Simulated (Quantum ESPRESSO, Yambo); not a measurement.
# AlN (honeycomb monolayer): changed settings of a GW run in Yambo, part 2 of 2

What do changed inputs do to GW on AlN (honeycomb monolayer)?

Yambo 5.3.0; PBE and many-body steps on it, plane waves. Known limits of the many-body steps: not at the basis limit.

So far. Step 2 (Base): The gap on the mesh goes from 2.91 eV to 5.08 eV, a correction of +2.17 eV. Step 3 (Field direction): Against G0W0 in Yambo (12×12×1 mesh, 77 bands, screening to 129.3 eV, Godby-Needs plasmon pole), the gap moves by +0.000 eV.

## (4) Fewer bands in the self-energy

Level of this step: G0W0 on PBE, plane waves, norm-conserving pseudopotentials (Yambo).

Contents of gw7.in:

```
HF_and_locXC
gw0
dyson
ppa
em1d
rim_cut
rim_w
RandQpts= 3000000
RandGvec= 100 RL
CUTGeo= "slab z"
RandGvecW= 9 RL
EXXRLvcs= 72 Ry
VXCRLvcs= 288 Ry
Chimod= "HARTREE"
% BndsRnXp
 1 | 77 |
%
NGsBlkXp= 9.5 Ry
% LongDrXp
 1 | 1 | 0 |
%
% GbndRnge
 1 | 14 |
%
DysSolver= "n"
ExtendOut
PPAPntXp= 27.21138 eV
% QPkrange
 19 | 19 | 3 | 6 |
 1 | 1 | 3 | 6 |
%
```

Launch:

```
> OMP_NUM_THREADS=1 mpirun -n 8 yambo -F gw7.in -J gw7,gw2_W -C gw7 > gw7.log
```

Log:

```text
 Yambo, version 5.3.0

 [02] CORE Variables Setup
 =========================

  [... cell, symmetries and grids as in the set-up ...]

  [02.05] Energies & Occupations
  ==============================

  [X] === General ===
  [X] Electronic Temperature                        :  0.000000  0.000000 [eV K]
  [X] Bosonic    Temperature                        :  0.000000  0.000000 [eV K]
  [X] Finite Temperature mode                       : no
  [X] El. density                                   :  0.67472E+23 [cm-3]
  [X] Fermi Level                                   : -3.132213 [eV]

  [X] === Gaps and Widths ===
  [X] Conduction Band Min                           :  2.906608 [eV]
  [X] Valence Band Max                              :  0.000000 [eV]
  [X] Filled Bands                                  :   4
  [X] Empty Bands                                   :    5  161
  [X] Direct Gap                                    :  3.616364 [eV]
  [X] Direct Gap localized at k                     :  1
  [X] Indirect Gap                                  :  2.906608 [eV]
  [X] Indirect Gap between kpts                     :  19   1
  [X] Last valence band width                       :  1.221556 [eV]
  [X] 1st conduction band width                     :  3.104217 [eV]

 [03] Transferred momenta grid and indexing
 ==========================================

 IBZ Q-points                                      :  19
 BZ  Q-points                                      :  144

 K/Q-points units:
 rlu = crystal or reduced units; cc = cartesian coordinates; iku = interal k-units

 Q [ 1]         [rlu]:  0.000000  0.000000  0.000000
 Q [ 2]         [rlu]:  0.60293E-17  0.83333E-01   0.0000
 Q [ 3]         [rlu]:  0.12059E-16  0.16667       0.0000
[...]
Q [ 8]         [rlu]:  0.083333  0.083333  0.000000
 Q [ 9]         [rlu]:  0.083333  0.166667  0.000000
 Q [10]         [rlu]:  0.083333  0.250000  0.000000
     [... 7 further rows ...]
 Q [18]         [rlu]:  0.250000  0.333333  0.000000
 Q [19]         [rlu]:  0.333333  0.333333  0.000000

 [04] Coloumb potential Random Integration (RIM)
 ===============================================

 Summary of Coulomb integrals for non-metallic bands |Q|[au] RIM/Bare

 Q [1] 0.100000E-4 0.891021 * Q [2] 0.102310 0.796960
 Q [8] 0.177205 0.933211 * Q [3] 0.204619 0.957449
 Q [9] 0.270686 0.988528 * Q [4] 0.306929 0.996262
[...]
Q [12] 0.569636 1.003934 * Q [7] 0.613857 1.003459
 Q [18] 0.622325 1.003483 * Q [16] 0.638923 1.003350
 Q [19] 0.708822 1.002807
 Non-periodic chartesian directions : none
 Optical renormalization            :  26.45617 [au]
 Polarizability dimension           : length

 [05] Coloumb potential CutOff slab z
 ====================================

 [06] Dipoles
 ============

  [06.01] Setup: observables and procedures
  =========================================

 [07] Dynamic Dielectric Matrix (PPA)
 ====================================

  Sc/G bands                                       :   1  14
  Sc/G damping                                     :  0.100000 ev
  Sc bands terminator                              : no
  Sx RL components                                 :   8177

  QP @ state[ 1 ] K range                          :  1  1
  QP @ state[ 1 ] b range                          :   3   6
  QP @ state[ 2 ] K range                          :  19  19
  QP @ state[ 2 ] b range                          :   3   6
  GF energies kind                                 : Perdew, Burke & Ernzerhof(X)+Perdew, Burke & Ernzerhof(C)
  GF WF`s kind                                     : Perdew, Burke & Ernzerhof(X)+Perdew, Burke & Ernzerhof(C)
  Xs energies kind                                 : Perdew, Burke & Ernzerhof(X)+Perdew, Burke & Ernzerhof(C)
  Xs WF`s kind                                     : Perdew, Burke & Ernzerhof(X)+Perdew, Burke & Ernzerhof(C)

 [14] Game Over & Game summary
```

This step gave:

```
G0W0 gap on the points computed              : 4.734 eV
starting gap on the mesh                     : 2.907 eV
k of the valence top                         : 0.3333, 0.3333, 0
k of the conduction bottom                   : 0, 0, 0
least direct G0W0 gap on the computed points : 5.312 eV
Z at the valence top                         : 0.8015
Z at the conduction bottom                   : 0.8730
```

## (5) Two empty bands

gw8.in, as its differences from gw7.in of step 4:

```diff
@@ -15,3 +15,3 @@
 % BndsRnXp
- 1 | 77 |
+ 1 | 6 |
 %
@@ -22,3 +22,3 @@
 % GbndRnge
- 1 | 14 |
+ 1 | 6 |
 %
```

Launch:

```
> OMP_NUM_THREADS=1 mpirun -n 8 yambo -F gw8.in -J gw8 -C gw8 > gw8.log
```

Log:

```text
 Yambo, version 5.3.0

 [02] CORE Variables Setup
 =========================

  [... cell, symmetries and grids as in the set-up ...]

  [02.05] Energies & Occupations
  ==============================

  [X] === General ===
  [X] Electronic Temperature                        :  0.000000  0.000000 [eV K]
  [X] Bosonic    Temperature                        :  0.000000  0.000000 [eV K]
  [X] Finite Temperature mode                       : no
  [X] El. density                                   :  0.67472E+23 [cm-3]
  [X] Fermi Level                                   : -3.132213 [eV]

  [X] === Gaps and Widths ===
  [X] Conduction Band Min                           :  2.906608 [eV]
  [X] Valence Band Max                              :  0.000000 [eV]
  [X] Filled Bands                                  :   4
  [X] Empty Bands                                   :    5  161
  [X] Direct Gap                                    :  3.616364 [eV]
  [X] Direct Gap localized at k                     :  1
  [X] Indirect Gap                                  :  2.906608 [eV]
  [X] Indirect Gap between kpts                     :  19   1
  [X] Last valence band width                       :  1.221556 [eV]
  [X] 1st conduction band width                     :  3.104217 [eV]

 [03] Transferred momenta grid and indexing
 ==========================================

 IBZ Q-points                                      :  19
 BZ  Q-points                                      :  144

 K/Q-points units:
 rlu = crystal or reduced units; cc = cartesian coordinates; iku = interal k-units

 Q [ 1]         [rlu]:  0.000000  0.000000  0.000000
 Q [ 2]         [rlu]:  0.60293E-17  0.83333E-01   0.0000
 Q [ 3]         [rlu]:  0.12059E-16  0.16667       0.0000
[...]
< -Wc [Q = 1] > 0.483474E-2 0.295518E-5 * < -Wc [Q = 2] > 0.001927 0.001894
   < -Wc [Q = 3] > 0.532641E-3 0.528616E-3 * < -Wc [Q = 4] > 0.200809E-3 0.199200E-3
   < -Wc [Q = 5] > 0.898969E-4 0.892376E-4 * < -Wc [Q = 6] > 0.447413E-4 0.444240E-4
[...]
< -Wc [Q = 15] > 0.386514E-4 0.384747E-4 * < -Wc [Q = 16] > 0.217911E-4 0.216904E-4
   < -Wc [Q = 17] > 0.416204E-4 0.414613E-4 * < -Wc [Q = 18] > 0.246452E-4 0.245594E-4
   < -Wc [Q = 19] > 0.156481E-4 0.156029E-4

  Comparison between head Wc = W - v averages: < Wc > [au] RIM-W/RIM

   < -Wc [G = 1,G`=0] > 0.483474E-2 0.295518E-5 * < -Wc [G = 2,G`=0] >-0.375155E-3  0.00000
   < -Wc [G = 3,G`=0] >-0.375155E-3  0.00000 * < -Wc [G = 4,G`=0] > 0.167792E-4  0.00000
   < -Wc [G = 5,G`=0] > 0.167792E-4  0.00000 * < -Wc [G = 6,G`=0] >-0.136558E-4  0.00000
   < -Wc [G = 7,G`=0] >-0.136558E-4  0.00000 * < -Wc [G = 8,G`=0] > 0.458971E-6  0.00000
   < -Wc [G = 9,G`=0] > 0.458971E-6  0.00000

 [10] G0W0 (W PPA)
 =================

 [  GW  ] Bands range     :   1   6
 [GW/PPA] G damping       :  0.100000 [eV]

 QP @ state[ 1 ] K range:  1  1
 QP @ state[ 1 ] b range:   3   6
 QP @ state[ 2 ] K range:  19  19
 QP @ state[ 2 ] b range:   3   6

  Sc/G bands                                       :   1   6
  Sc/G damping                                     :  0.100000 ev
  Sc bands terminator                              : no
  Sx RL components                                 :   8177

  QP @ state[ 1 ] K range                          :  1  1
  QP @ state[ 1 ] b range                          :   3   6
  QP @ state[ 2 ] K range                          :  19  19
  QP @ state[ 2 ] b range                          :   3   6
  GF energies kind                                 : Perdew, Burke & Ernzerhof(X)+Perdew, Burke & Ernzerhof(C)
  GF WF`s kind                                     : Perdew, Burke & Ernzerhof(X)+Perdew, Burke & Ernzerhof(C)
  Xs energies kind                                 : Perdew, Burke & Ernzerhof(X)+Perdew, Burke & Ernzerhof(C)
  Xs WF`s kind                                     : Perdew, Burke & Ernzerhof(X)+Perdew, Burke & Ernzerhof(C)

 [14] Game Over & Game summary
```

The run ended normally, though the input holds a fault or crude settings.

The fault put into this input: two empty bands. It printed a gap of 5.89 eV, an artefact of the input.

## (6) The runs together

```
                           run     mesh  bands  screening cutoff (eV)  DFT gap (eV)  gap on the mesh (eV)  direct (eV)
                          base  12×12×1     77                  129.3         2.907                 5.081        5.687
               field direction  12×12×1     77                  129.3         2.907                 5.081        5.687
fewer bands in the self-energy  12×12×1     14                  129.3         2.907                 4.734        5.312
```

## (7) Outcome

```yaml
base: 5.081 eV
field_direction: 5.081 eV
fewer_bands_in_the_self_energy: 4.734 eV
known_limits: not at the basis limit
```

In words: Field direction: no change against base (keys changed: LongDrXp). Fewer bands in the self-energy: −0.347 eV against base (keys changed: GbndRnge). Bands and cutoff are finite, so the gap is not at the basis limit. The miss can reach some tenths of an eV and take either sign; the mesh is an error of its own. In the G0W0 runs levels were corrected at 2 k points alone, so a gap called «on the mesh» is the least over those, and an edge elsewhere would be missed.

[Paths, hosts, dates, memory and timing lines, banners, echoed tables and standing remarks are left out of the program output.]

[Logs are printed without paths, hosts, clocks, repeated set-up lines and the standing remarks that a program may print on its own settings, such as how far it seeks lower states.]

[Runs of the session that timed out or met a known fault of the program may be left out.]

[Hosts, paths, dates, database ids (printed as entryN), source tags and the programs' standing remarks are cut or masked in the printed files.]

[This study's Quantum ESPRESSO runs used version 7.5.]
